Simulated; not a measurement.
**Band gap of SnS2 (1T monolayer) from density functionals to GW**

Wanted: a ladder of band gaps for SnS2 (1T monolayer), from density functionals to G0W0.

Main program and level: unnamed code; density functionals, hybrids and G0W0, plane waves, PAW.

This is a report of a sequence of runs, with most program output left out.

## (1) The structure

The cell holds 3 atoms: 1 Sn and 2 S. Cell: a = 3.620 Å, b = 3.620 Å, c = 29.100 Å, α = 90.0°, β = 90.0°, γ = 120.0°. Vacuum lies along c.

The structure was relaxed with PBEsol-D3(BJ). The runs that relaxed it are not among those shown. The Coulomb interaction is cut off across the vacuum.

The logs state that the PAW files were generated under PBE.

## (2) PBEsol on the 6×6×1 mesh

Levels along a band path and on the mesh show where this functional puts the band edges.

This step: DFT, PBEsol, plane waves, PAW; PAW set soft_1.

Contents of input.yaml:

```yaml
crystal:
  lattice:
    - [3.6201375168, 0.0, 0.0]
    - [-1.8100687584, 3.1351310548, 0.0]
    - [0.0, 0.0, 29.1]
  atoms:
    - { symbol: Sn, position: [0.0, 0.0, 0.5] }
    - { symbol: S, position: [0.3333333333, 0.6666666667, 0.5508457776] }
    - { symbol: S, position: [0.6666666667, 0.3333333333, 0.4491542224] }
  periodic: [true, true, false]
kpoints:
  mp_grid: { grid: [6, 6, 1] }
  band_path:
    path:
      - [0, 0, 0]
      - [0.5, 0, 0]
      - [0.3333333333333, 0.3333333333333, 0]
      - [0, 0, 0]
    npoints: 10
hamiltonian:
  xc: pbesol
  pseudopotentials: { kind: paw, paw: { folder: soft_1 }, xc_functional: pbe }
scf:
  occupations: { method: fermi_dirac, width: 0.02 }
  n_extra_bands: 5
output:
  eigenvalues: true
  write_density: true
  write_potential: true
  elf: true
  volumetric_format: npy
```

On the command line:

```sh
dft run input.yaml --threads 8 --pin off --max-ram 17510MiB --backend cpu --events-out ev --progress --plain --runs-dir out
```

Elapsed: 1.2 s, on 8 threads of AMD EPYC 7B13 (Zen 3), shared host; peak memory 0.62 GiB; 7.2 s of CPU time.

Numbers from this step:

```
filled bands                    : 13
gap                             : 1.520 eV
valence top at                  : k = (0.150, 0.000, 0.000)
conduction bottom at            : M
least direct gap                : 1.812 eV
cell height                     : 29.10 Å
thickness between outer atoms   : 2.959 Å
ionisation potential (top face) : 6.700 eV
electron affinity (top face)    : 5.180 eV
```

Over mesh and path the gap is 1.520 eV, from k = (0.150, 0.000, 0.000) to k = (0.500, 0.000, 0.000). The least direct gap found is 1.812 eV, at k = (0.500, 0.000, 0.000). On the 6×6×1 mesh alone the same run gives 1.526 eV, so that mesh misses an edge of PBEsol: 1.526 − 1.520 = +0.006 eV. The program's warnings for this run: xc potential rough in thin density.

## (3) PBEsol+SOC on the 6×6×1 mesh

This run has two-component orbitals with spin-orbit coupling.

This step: DFT, PBEsol with spin-orbit coupling, plane waves, PAW; PAW set soft_1.

Contents of input.yaml:

```yaml
crystal:
  lattice:
    - [3.6201375168, 0.0, 0.0]
    - [-1.8100687584, 3.1351310548, 0.0]
    - [0.0, 0.0, 29.1]
  atoms:
    - { symbol: Sn, position: [0.0, 0.0, 0.5] }
    - { symbol: S, position: [0.3333333333, 0.6666666667, 0.5508457776] }
    - { symbol: S, position: [0.6666666667, 0.3333333333, 0.4491542224] }
  periodic: [true, true, false]
kpoints:
  mp_grid: { grid: [6, 6, 1] }
  band_path:
    path:
      - [0.0, 0.0, 0.0]
      - [0.5, 0.0, 0.0]
      - [0.3333333333, 0.3333333333, 0.0]
      - [0.15, 0.0, 0.0]
    npoints: 1
hamiltonian:
  xc: pbesol
  pseudopotentials: { kind: paw_fr, paw: { folder: soft_1 }, xc_functional: pbe }
scf:
  occupations: { method: fixed }
  n_extra_bands: 10
magnetization:
  noncollinear: true
  spin_orbit: true
output:
  eigenvalues: true
```

Wall time 3.9 s (8 threads); peak memory 1.4 GiB; 26 s of CPU time.

Numbers from this step:

```
gap                             : 1.523 eV
valence top at                  : k = (0.150, 0.000, 0.000)
conduction bottom at            : M
least direct gap                : 1.815 eV
cell height                     : 29.10 Å
thickness between outer atoms   : 2.959 Å
ionisation potential (top face) : 6.698 eV
electron affinity (top face)    : 5.174 eV
```

Over mesh and listed points the gap is 1.523 eV, from k = (0.150, 0.000, 0.000) to k = (0.500, 0.000, 0.000). The least direct gap found is 1.815 eV, at k = (0.500, 0.000, 0.000). On the 6×6×1 mesh alone the same run gives 1.530 eV, so that mesh misses an edge of PBEsol+SOC: 1.530 − 1.523 = +0.007 eV. PBEsol+SOC against PBEsol: 1.523 − 1.520 = +0.003 eV, with the same mesh, set of files (read in its fully relativistic form for the spin-orbit run) and cutoff, and both edges at the same k points. The spin-orbit run sees mesh and listed points alone, so its gap is an upper bound: the coupling can move an edge off these points, and the change over the zone, its sign included where it is small, is not known.

## (4) HSE06 on the 6×6×1 mesh

HSE06 mixes in a quarter of exact exchange at short range.

This step: DFT, HSE06, plane waves, PAW; PAW set soft_1.

input.yaml: that of step 3 with these lines changed.

```diff
@@ -20,10 +20,7 @@
 hamiltonian:
-  xc: pbesol
-  pseudopotentials: { kind: paw_fr, paw: { folder: soft_1 }, xc_functional: pbe }
+  xc: hse06
+  pseudopotentials: { kind: paw, paw: { folder: soft_1 } }
 scf:
   occupations: { method: fixed }
-  n_extra_bands: 10
-magnetization:
-  noncollinear: true
-  spin_orbit: true
+  n_extra_bands: 5
 output:
```

It took 26 s on 8 threads; peak memory 4 GiB.

Numbers from this step:

| Property | Result |
| --- | --- |
| gap | 2.436 eV |
| valence top at | k = (0.150, 0.000, 0.000) |
| conduction bottom at | M |
| least direct gap | 2.755 eV |
| ionisation potential (top face) | 7.324 eV |
| electron affinity (top face) | 4.888 eV |
| exact-exchange fraction | 0.25 |

Over mesh and listed points the gap is 2.436 eV, from k = (0.150, 0.000, 0.000) to k = (0.500, 0.000, 0.000). The least direct gap found is 2.755 eV, at k = (0.500, 0.000, 0.000). On the 6×6×1 mesh alone the same run gives 2.443 eV, so that mesh misses an edge of HSE06: 2.443 − 2.436 = +0.007 eV. HSE06 against PBEsol: 2.436 − 1.520 = +0.916 eV, with the same mesh, files and cutoff, and both edges at the same k points.

## (5) G0W0@PBEsol, 6×6×1 mesh, 487 empty bands, screening to 75 eV, PAW set soft_1 files

G0W0 replaces the xc potential by a self-energy built once from the orbitals of the start. Levels are corrected in the window of bands that the input names, at points of the mesh.

This step: G0W0 on PBEsol, plane waves, PAW; PAW set soft_1.

Contents of input.yaml:

```yaml
crystal:
  lattice:
    - [3.6201375168, 0.0, 0.0]
    - [-1.8100687584, 3.1351310548, 0.0]
    - [0.0, 0.0, 29.1]
  atoms:
    - { symbol: Sn, position: [0.0, 0.0, 0.5] }
    - { symbol: S, position: [0.3333333333, 0.6666666667, 0.5508457776] }
    - { symbol: S, position: [0.6666666667, 0.3333333333, 0.4491542224] }
  periodic: [true, true, false]
kpoints:
  mp_grid: { grid: [6, 6, 1] }
hamiltonian:
  xc: pbesol
  pseudopotentials: { kind: paw, paw: { folder: soft_1 }, xc_functional: pbe }
scf:
  occupations: { method: fixed }
  convergence: { dr2_threshold: 1.0e-10 }
gw:
  n_empty_bands: 487
  ecut_chi: 75.0
  qp_bands: [v2, c2]
  qp_kpoints: band_edges
  screening: { model: contour_deformation }
```

Elapsed: 62 s, on 8 threads; peak memory 4.6 GiB.

This step gave:

| Property | Result |
| --- | --- |
| bands summed | 500 |
| plane waves in the screening matrix | 515 |
| G0W0 gap over the corrected points | 2.887 eV |
| k of the valence top | 0, 0.1667, 0 |
| k of the conduction bottom | 0, -0.5, 0 |
| starting gap on the mesh | 1.526 eV |
| Z at the valence top | 0.7345 |
| Z at the conduction bottom | 0.7693 |
| least direct G0W0 gap over the corrected points | 3.205 eV |

Over all 7 irreducible mesh points the G0W0 gap is 2.887 eV, from k = (0.000, 0.167, 0.000) to k = (0.000, -0.500, 0.000). The PBEsol gap of this run on the mesh is 1.526 eV. The two states that bound the G0W0 gap lie that far apart at the start, so the correction of the gap is 2.887 − 1.526 = +1.361 eV.

## (6) The ladder

Each gap is the least one over the points named; times are wall times on shared hosts, not benchmarks. A G0W0 time includes the run's own self-consistent start. Runs with listed points see these and the mesh alone, so an edge that moves elsewhere is missed. Rows marked * are further runs, not shown as steps, whose inputs differ from the G0W0 step on the same start in the columns given; solver thresholds can differ too. Symmetry makes (0.500, 0.000, 0.000) and (0.000, -0.500, 0.000) one point.

| level | mesh | files, cutoff | bands summed, screening | points | gap (eV) | valence top | conduction bottom | least direct gap (eV) | time |
| --- | --- | --- | --- | --- | --- | --- | --- | --- | --- |
| PBEsol | 6×6×1 | soft_1 PAW, 420 eV | - | mesh and path | 1.520 | (0.150, 0.000, 0.000) | (0.500, 0.000, 0.000) | 1.812 | 1.2 s |
| PBEsol+SOC | 6×6×1 | soft_1 PAW, 420 eV | - | mesh and listed points | 1.523 | (0.150, 0.000, 0.000) | (0.500, 0.000, 0.000) | 1.815 | 3.9 s |
| HSE06 | 6×6×1 | soft_1 PAW, 420 eV | - | mesh and listed points | 2.436 | (0.150, 0.000, 0.000) | (0.500, 0.000, 0.000) | 2.755 | 26 s |
| G0W0@PBEsol* | 6×6×1 | soft_1 PAW, 420 eV | 209, 41 eV | all 7 irreducible mesh points | 2.880 | (0.000, 0.167, 0.000) | (0.000, -0.500, 0.000) | 3.217 | 14 s |
| G0W0@PBEsol | 6×6×1 | soft_1 PAW, 420 eV | 500, 75 eV | all 7 irreducible mesh points | 2.887 | (0.000, 0.167, 0.000) | (0.000, -0.500, 0.000) | 3.205 | 62 s |

## (7) Results

```json
{"PBEsol, over mesh and path": "1.520 eV", "PBEsol+SOC, over mesh and listed points": "1.523 eV", "HSE06, over mesh and listed points": "2.436 eV", "G0W0@PBEsol (500 bands, 6×6×1), over all 7 irreducible mesh points": "2.887 eV", "known limits": "finite bands, screening cutoff and k mesh; no spin-orbit coupling in G0W0"}
```

What this shows: The rows run from 1.520 eV (PBEsol) to 2.887 eV (G0W0@PBEsol (500 bands, 6×6×1)). They differ in bands and screening cutoff of G0W0 and the points over which the gap was sought as well as in level, so only pairs that share these are like for like. PBEsol+SOC against PBEsol: 1.523 − 1.520 = +0.003 eV, with the same mesh, set of files (read in its fully relativistic form for the spin-orbit run) and cutoff, and both edges at the same k points. The spin-orbit run sees mesh and listed points alone, so its gap is an upper bound: the coupling can move an edge off these points, and the change over the zone, its sign included where it is small, is not known. HSE06 against PBEsol: 2.436 − 1.520 = +0.916 eV, with the same mesh, files and cutoff, and both edges at the same k points. G0W0@PBEsol (500 bands, 6×6×1) moves the gap of its own start on the mesh by 2.887 − 1.526 = +1.361 eV, between the same two levels. Over mesh and path, PBEsol puts the valence top at k = (0.150, 0.000, 0.000), where no G0W0 correction was computed. The G0W0 gap over the whole zone is therefore not known from this run; at its settings it can only be equal to or under the 2.887 eV found, and no correction is carried over from another point. For the start itself the gap is 1.520 eV over mesh and path and 1.526 eV on the mesh of the G0W0 run. What spin-orbit coupling does to the G0W0 levels was not computed, so no sum with the G0W0 gap is formed. For G0W0@PBEsol: from 209 bands and 41 eV to 500 bands and 75 eV the gap moves by 2.887 − 2.880 = +0.007 eV; bands and screening cutoff rise together, so their parts are not told apart. Two runs can't test a law of convergence, so the limit is not known. The G0W0 runs are scalar-relativistic. No pair of G0W0 runs that differ in the mesh alone is shown (6×6×1 is a supercell whose nearest images lie 22 Å apart), so the error from the mesh is not known here. G0W0 is shown with one set of atomic data (soft_1 PAW), so the error from the files is not known here.

[Paths, hosts, dates, memory and timing lines, banners, echoed tables and standing remarks are left out of the program output.]

[Logs are printed without paths, hosts, clocks, repeated set-up lines and the standing remarks that a program may print on its own settings, such as how far it seeks lower states.]

[Runs of the session that timed out or met a known fault of the program may be left out.]

[Cells called generated may have been cut or substituted from an entry of the Crystallography Open Database or the Materials Project.]

[Hosts, paths, dates, database ids (printed as entryN), source tags and the programs' standing remarks are cut or masked in the printed files.]
